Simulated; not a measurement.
**GaS/GaS/GaS (GaSe type multilayer): band gap by G0W0 on PBE**

Aim: the quasiparticle gap of GaS/GaS/GaS (GaSe type multilayer), starting from PBE.

Calculated with an electronic-structure code; PBE, then G0W0 on it, plane waves, PAW.

Most raw output is cut from this account.

## Step 1: Set-up

The cell holds 12 atoms: 6 Ga and 6 S. Its edges and angles: a = 3.593 Å, b = 3.593 Å, c = 63.400 Å, α = 90.0°, β = 90.0°, γ = 120.0°. Regions: layer 1 (GaS), 4 atoms (2 Ga and 2 S); layer 2 (GaS), 4 atoms (2 Ga and 2 S); layer 3 (GaS), 4 atoms (2 Ga and 2 S). Vacuum lies along c.

The structure was relaxed with PBE-D3(BJ). The runs that relaxed it are not among those shown. The Coulomb interaction is cut off across the vacuum.

## Step 2: The PBE band structure

Levels along a band path and on the mesh show where this functional puts the band edges.

This step: DFT, PBE, plane waves, PAW; PAW set soft_1.

Input file input.yaml:

```yaml
crystal:
  lattice:
    - [3.5928531271, 0.0, 0.0]
    - [-1.7964265635, 3.1115020801, 0.0]
    - [0.0, 0.0, 63.4]
  atoms:
    - { symbol: Ga, position: [0.3333333333, 0.6666666667, 0.3974337625] }
    - { symbol: Ga, position: [0.3333333333, 0.6666666667, 0.3587999291] }
    - { symbol: S, position: [0.6666666667, 0.3333333333, 0.4145756687] }
    - { symbol: S, position: [0.6666666667, 0.3333333333, 0.3415912293] }
    - { symbol: Ga, position: [0.6666666667, 0.3333333333, 0.5193081373] }
    - { symbol: Ga, position: [0.6666666667, 0.3333333333, 0.4806918627] }
    - { symbol: S, position: [0.3333333333, 0.6666666667, 0.5364400293] }
    - { symbol: S, position: [0.3333333333, 0.6666666667, 0.4635599707] }
    - { symbol: Ga, position: [0.3333333333, 0.6666666667, 0.6412000709] }
    - { symbol: Ga, position: [0.3333333333, 0.6666666667, 0.6025662375] }
    - { symbol: S, position: [0.6666666667, 0.3333333333, 0.6584087707] }
    - { symbol: S, position: [0.6666666667, 0.3333333333, 0.5854243313] }
  periodic: [true, true, false]
kpoints:
  mp_grid: { grid: [6, 6, 1] }
  band_path:
    path:
      - [0, 0, 0]
      - [0.5, 0, 0]
      - [0.3333333333333, 0.3333333333333, 0]
      - [0, 0, 0]
    npoints: 10
hamiltonian:
  xc: pbe
  pseudopotentials: { kind: paw, paw: { folder: soft_1 } }
scf:
  occupations: { method: fermi_dirac, width: 0.02 }
  n_extra_bands: 8
output:
  eigenvalues: true
  write_density: true
  write_potential: true
  elf: true
  volumetric_format: npy
```

Run with:

```
$ dft run input.yaml --threads 3 --pin off --max-ram 92160MiB --backend cuda --events-out ev --progress --plain --runs-dir out --devices 1 --max-vram 13GiB
```

Run time: 10 s. Hardware: 1 × NVIDIA H100 80GB HBM3 (shared by 6 runs) with 3 threads of AMD EPYC 7R13 (Zen 3), shared host; peak memory 1.2 GiB.

Numbers from this step:

| Property | Result |
| --- | --- |
| filled bands | 57 |
| gap | 1.869 eV |
| valence top at | k = (0.033, 0.033, 0.000) |
| conduction bottom at | M |
| least direct gap | 1.975 eV |
| cell height | 63.4 Å |
| thickness between outer atoms | 20.09 Å |
| ionisation potential (top face) | 5.796 eV |
| electron affinity (top face) | 3.928 eV |

Over mesh and path the gap is 1.869 eV, from k = (0.033, 0.033, 0.000) to k = (0.500, 0.000, 0.000). The least direct gap found is 1.975 eV, at k = Γ. On the 6×6×1 mesh alone the same run gives 1.877 eV, so that mesh misses an edge of PBE: 1.877 − 1.869 = +0.008 eV. The program's warnings for this run: xc potential rough in thin density.

Electronic bands along the path, in eV, zero at the top of the highest nominally filled band:

| point | band 54 | band 55 | band 56 | band 57 | band 58 | band 59 | band 60 | band 61 |
| --- | --- | --- | --- | --- | --- | --- | --- | --- |
| Γ | -1.19 | -1.01 | -0.53 | -0.01 | 1.97 | 2.23 | 2.47 | 3.09 |
| halfway | -1.83 | -0.70 | -0.54 | -0.41 | 2.61 | 2.74 | 2.90 | 3.04 |
| M | -2.16 | -1.88 | -1.68 | -1.50 | 1.87 | 1.99 | 2.11 | 2.19 |
| halfway | -2.04 | -1.83 | -1.64 | -1.49 | 2.48 | 2.50 | 2.50 | 2.84 |
| K | -2.06 | -1.79 | -1.70 | -1.68 | 2.07 | 2.25 | 2.44 | 3.39 |
| halfway | -2.21 | -0.69 | -0.61 | -0.56 | 3.19 | 3.28 | 3.36 | 3.44 |
| Γ | -1.19 | -1.01 | -0.53 | -0.01 | 1.97 | 2.23 | 2.47 | 3.09 |

Valence density in the ca plane at fractional y = 0.333, with atoms of S and Ga within 0.2 Å of it. It is the smooth field of the valence electrons, not physical close to the nuclei.

Ten steps, logarithmic in the rise over the least value, from '0' (0.0 e/Å³) to '9' (3.0 e/Å³), each cell a mean:
```
00000000000000001246666533222345666532123445
00000000000000002467777542112356777642112357
00000000000000012477567642112357757753112359
00000000000000002467777642112357767753112359
00000000000000001357776542222356777642112346
00000000000000001234555443223345555421123455
00000000000000000122344443333444433211134555
00000000000000000012334443333444432111234555
00000000000000000123444443333444444321124555
```
Columns run along c (16.0 Å, from fractional 0.22 to 0.48 of the cell), rows up along a (3.6 Å). Atoms in or near the plane, at fractional coordinates: S at (0.41, 0.67), S at (0.34, 0.67).

ELF in the ca plane at fractional y = 0.333, with atoms of S and Ga within 0.2 Å of it. It is the smooth field of the valence electrons, not physical close to the nuclei.

Ten even steps from '0' (0.00) to '9' (0.93), each cell a mean:
```
00000000000000125788888532111257888851013443
00000000000000257998668741001368758984001222
00000000000001358996016741000377204996000121
00000000000001258997237741000368416995000121
00000000000000136899888631001368889972001332
00000000000000013567776422222235777630025665
00000000000000000012232223453222332100157777
00000000000000000000122223554222210000267777
00000000000000001234554323443223555310146776
```
Columns run along c (16.0 Å, from fractional 0.22 to 0.48 of the cell), rows up along a (3.6 Å). Atoms in or near the plane, at fractional coordinates: S at (0.41, 0.67), S at (0.34, 0.67).

## Step 3: The quasiparticle correction

G0W0 replaces the xc potential by a self-energy built once from the orbitals of the start. Levels are corrected in the window of bands that the input names, at points of the mesh.

This step: G0W0 on PBE, plane waves, PAW; PAW set soft_1.

Changes to input.yaml since step 2:

```diff
@@ -21,9 +21,2 @@
   mp_grid: { grid: [6, 6, 1] }
-  band_path:
-    path:
-      - [0, 0, 0]
-      - [0.5, 0, 0]
-      - [0.3333333333333, 0.3333333333333, 0]
-      - [0, 0, 0]
-    npoints: 10
 hamiltonian:
@@ -32,9 +25,9 @@
 scf:
-  occupations: { method: fermi_dirac, width: 0.02 }
-  n_extra_bands: 8
-output:
-  eigenvalues: true
-  write_density: true
-  write_potential: true
-  elf: true
-  volumetric_format: npy
+  occupations: { method: fixed }
+  convergence: { dr2_threshold: 1.0e-10 }
+gw:
+  n_empty_bands: 942
+  ecut_chi: 70.0
+  qp_bands: [v4, c4]
+  qp_kpoints: band_edges
+  screening: { model: contour_deformation }
```

It took 96 s on 1 × NVIDIA H100 80GB HBM3 (shared by 6 runs) with 3 threads; peak memory 4.1 GiB; 2.5 min of CPU time.

This step gave:

| Item | Value |
| --- | --- |
| bands summed | 999 |
| plane waves in the screening matrix | 1029 |
| q-points in the mesh | 36 |
| G0W0 gap over the corrected points | 2.714 eV |
| k of the valence top | 0, 0, 0 |
| k of the conduction bottom | 0, -0.5, 0 |
| starting gap on the mesh | 1.877 eV |
| Z at the valence top | 0.7651 |
| Z at the conduction bottom | 0.7913 |
| least direct G0W0 gap over the corrected points | 3.149 eV |

Over all 7 irreducible mesh points the G0W0 gap is 2.714 eV, from k = Γ to k = (0.000, -0.500, 0.000). The PBE gap of this run on the mesh is 1.877 eV. The two states that bound the G0W0 gap lie that far apart at the start, so the correction of the gap is 2.714 − 1.877 = +0.837 eV. The program's warnings for this run: eigensolver not converged.

Labels follow the order of the start: v1 is the top filled band, c1 the lowest empty one; levels that stay degenerate share a row, the window can cut a multiplet, doubted levels are not marked in this list, bands outside the window were not corrected, and the list may be a part of the corrected levels. Levels before and after the correction, in eV, zero at the valence-band top of each column:

|  | conduction bottom | valence top |
| --- | --- | --- |
| Kohn-Sham | 1.88 | 0.00 |
| G0W0 | 2.71 | 0.00 |

|  | level | occupation | energy (eV) |
| --- | --- | --- | --- |
| Kohn-Sham | Γ v3 | 2 | -1.000 |
| Kohn-Sham | Γ v2 | 2 | -0.518 |
| Kohn-Sham | Γ v1 | 2 | 0.000 |
| Kohn-Sham | Γ c1 | 0 | 1.975 |
| Kohn-Sham | Γ c2 | 0 | 2.233 |
| Kohn-Sham | Γ c3 | 0 | 2.480 |
| Kohn-Sham | (0 -0.5 0) v3 | 2 | -1.874 |
| Kohn-Sham | (0 -0.5 0) v2 | 2 | -1.671 |
| Kohn-Sham | (0 -0.5 0) v1 | 2 | -1.493 |
| Kohn-Sham | (0 -0.5 0) c1 | 0 | 1.877 |
| Kohn-Sham | (0 -0.5 0) c2 | 0 | 2.003 |
| Kohn-Sham | (0 -0.5 0) c3 | 0 | 2.118 |
| G0W0 | Γ v3 | 2 | -1.195 |
| G0W0 | Γ v2 | 2 | -0.651 |
| G0W0 | Γ v1 | 2 | 0.000 |
| G0W0 | Γ c1 | 0 | 3.149 |
| G0W0 | Γ c2 | 0 | 3.474 |
| G0W0 | Γ c3 | 0 | 3.743 |
| G0W0 | (0 -0.5 0) v3 | 2 | -2.101 |
| G0W0 | (0 -0.5 0) v2 | 2 | -1.891 |
| G0W0 | (0 -0.5 0) v1 | 2 | -1.673 |
| G0W0 | (0 -0.5 0) c1 | 0 | 2.714 |
| G0W0 | (0 -0.5 0) c2 | 0 | 3.012 |
| G0W0 | (0 -0.5 0) c3 | 0 | 3.176 |

The parts of the quasiparticle energy for the two states that bound the G0W0 gap, in eV on the run's own scale (QP = start + Σx + Σc − Vxc, with Σc at the quasiparticle energy):

| edge | k | band | start | Σx | Σc | Vxc | Z | QP |
| --- | --- | --- | --- | --- | --- | --- | --- | --- |
| valence top | Γ | 57 | −5.805 | −17.059 | 1.472 | −15.105 | 0.765 | −6.287 |
| conduction bottom | (0.000, -0.500, 0.000) | 58 | −3.928 | −8.171 | −3.344 | −11.870 | 0.791 | −3.573 |

## Step 4: Spin-orbit coupling

This run has two-component orbitals with spin-orbit coupling.

This step: DFT, PBE with spin-orbit coupling, plane waves, PAW; PAW set soft_1.

Changes to input.yaml since step 3:

```diff
@@ -21,13 +21,19 @@
   mp_grid: { grid: [6, 6, 1] }
+  band_path:
+    path:
+      - [0.0, 0.0, 0.0]
+      - [0.5, 0.0, 0.0]
+      - [0.3333333333, 0.3333333333, 0.0]
+      - [0.0333333333, 0.0333333333, 0.0]
+    npoints: 1
 hamiltonian:
   xc: pbe
-  pseudopotentials: { kind: paw, paw: { folder: soft_1 } }
+  pseudopotentials: { kind: paw_fr, paw: { folder: soft_1 } }
 scf:
   occupations: { method: fixed }
-  convergence: { dr2_threshold: 1.0e-10 }
-gw:
-  n_empty_bands: 942
-  ecut_chi: 70.0
-  qp_bands: [v4, c4]
-  qp_kpoints: band_edges
-  screening: { model: contour_deformation }
+  n_extra_bands: 16
+magnetization:
+  noncollinear: true
+  spin_orbit: true
+output:
+  eigenvalues: true
```

Wall time 8.4 s (1 × NVIDIA H100 80GB HBM3 (shared by 6 runs) with 3 threads); peak memory 1.3 GiB.

Numbers from this step:

```yaml
gap: 1.867 eV
valence_top_at: k = (0.033, 0.033, 0.000)
conduction_bottom_at: M
least_direct_gap: 1.973 eV
cell_height: 63.4 Å
thickness_between_outer_atoms: 20.09 Å
ionisation_potential_top_face: 5.794 eV
electron_affinity_top_face: 3.927 eV
```

Over mesh and listed points the gap is 1.867 eV, from k = (0.033, 0.033, 0.000) to k = (0.500, 0.000, 0.000). The least direct gap found is 1.973 eV, at k = Γ. On the 6×6×1 mesh alone the same run gives 1.875 eV, so that mesh misses an edge of PBE+SOC: 1.875 − 1.867 = +0.008 eV. PBE+SOC against PBE: 1.867 − 1.869 = −0.002 eV, with the same mesh, set of files (read in its fully relativistic form for the spin-orbit run) and cutoff, and both edges at the same k points. The spin-orbit run sees mesh and listed points alone, so its gap is an upper bound: the coupling can move an edge off these points, the more so as this crystal has no centre of inversion, and the change over the zone, its sign included where it is small, is not known.

## Step 5: The runs together

Each gap is the least one over the points named; times are wall times on shared hosts, not benchmarks. A G0W0 time includes the run's own self-consistent start. Runs with listed points see these and the mesh alone, so an edge that moves elsewhere is missed. Rows marked * are further runs, not shown as steps, whose inputs differ from the G0W0 step on the same start in the columns given; solver thresholds can differ too. Symmetry makes (0.500, 0.000, 0.000) and (0.000, -0.500, 0.000) one point.

| level | mesh | files, cutoff | bands summed, screening | points | gap (eV) | valence top | conduction bottom | least direct gap (eV) | time |
| --- | --- | --- | --- | --- | --- | --- | --- | --- | --- |
| PBE | 6×6×1 | soft_1 PAW, 420 eV | - | mesh and path | 1.869 | (0.033, 0.033, 0.000) | (0.500, 0.000, 0.000) | 1.975 | 10 s |
| PBE+SOC | 6×6×1 | soft_1 PAW, 420 eV | - | mesh and listed points | 1.867 | (0.033, 0.033, 0.000) | (0.500, 0.000, 0.000) | 1.973 | 8.4 s |
| G0W0@PBE* | 6×6×1 | soft_1 PAW, 420 eV | 433, 38 eV | all 7 irreducible mesh points | 2.575 | Γ | (0.000, -0.500, 0.000) | 3.107 | 41 s |
| G0W0@PBE | 6×6×1 | soft_1 PAW, 420 eV | 999, 70 eV | all 7 irreducible mesh points | 2.714 | Γ | (0.000, -0.500, 0.000) | 3.149 | 96 s |

## Step 6: Outcome

```yaml
pbe_gap_over_mesh_and_path: 1.869 eV, from k = (0.033, 0.033, 0.000) to k = (0.500, 0.000, 0.000)
g0w0_pbe_gap_over_all_7_irreducible_mesh_points: 2.714 eV, from k = Γ to k = (0.000, -0.500, 0.000)
pbe_soc_gap_over_mesh_and_listed_points: 1.867 eV
gw_settings: 6×6×1 mesh, 942 empty bands, screening to 70 eV, PAW set soft_1 files
known_limits: finite bands, screening cutoff and k mesh; no spin-orbit coupling in G0W0; d shells not analysed; screening cutoff under 40 eV in some runs
```

In words: Over all 7 irreducible mesh points the G0W0 gap is 2.714 eV, from k = Γ to k = (0.000, -0.500, 0.000). The PBE gap of this run on the mesh is 1.877 eV. The two states that bound the G0W0 gap lie that far apart at the start, so the correction of the gap is 2.714 − 1.877 = +0.837 eV. The valence state moves by −6.287 − (−5.805) = −0.482 eV and the conduction state by −3.573 − (−3.928) = +0.355 eV, on the run's own scale; with 433 bands the edge states move by −0.185 and +0.513 eV, so the split between the edges depends on the bands and cutoff. Over mesh and path, PBE puts the valence top at k = (0.033, 0.033, 0.000), where no G0W0 correction was computed. The G0W0 gap over the whole zone is therefore not known from this run; at its settings it can only be equal to or under the 2.714 eV found, and no correction is carried over from another point. For the start itself the gap is 1.869 eV over mesh and path and 1.877 eV on the mesh of the G0W0 run. From 433 bands and 38 eV to 999 bands and 70 eV the gap moves by 2.714 − 2.575 = +0.139 eV; bands and screening cutoff rise together, so their parts are not told apart. Two runs can't test a law of convergence, so the limit is not known. PBE+SOC against PBE: 1.867 − 1.869 = −0.002 eV, with the same mesh, set of files (read in its fully relativistic form for the spin-orbit run) and cutoff, and both edges at the same k points. The spin-orbit run sees mesh and listed points alone, so its gap is an upper bound: the coupling can move an edge off these points, the more so as this crystal has no centre of inversion, and the change over the zone, its sign included where it is small, is not known. What spin-orbit coupling does to the G0W0 levels was not computed, so no sum with the G0W0 gap is formed. For the G0W0 step: the program's warnings for this run: eigensolver not converged. The G0W0 runs are scalar-relativistic. One-shot GW is known to converge slowly in bands for compounds with shallow d shells. The cell holds Ga; the filling of the d shell and its place against the gap were not analysed here. No pair of G0W0 runs that differ in the mesh alone is shown (6×6×1 is a supercell whose nearest images lie 22 Å apart), so the error from the mesh is not known here. G0W0 is shown with one set of atomic data (soft_1 PAW), so the error from the files is not known here. A screening cutoff under 40 eV is crude: G0W0@PBE with 433 bands at 38 eV.

[Paths, hosts, dates, memory and timing lines, banners, echoed tables and standing remarks are left out of the program output.]

[Logs are printed without paths, hosts, clocks, repeated set-up lines and the standing remarks that a program may print on its own settings, such as how far it seeks lower states.]

[Runs of the session that timed out or met a known fault of the program may be left out.]

[Cells called generated may have been cut or substituted from an entry of the Crystallography Open Database or the Materials Project.]

[Hosts, paths, dates, database ids (printed as entryN), source tags and the programs' standing remarks are cut or masked in the printed files.]
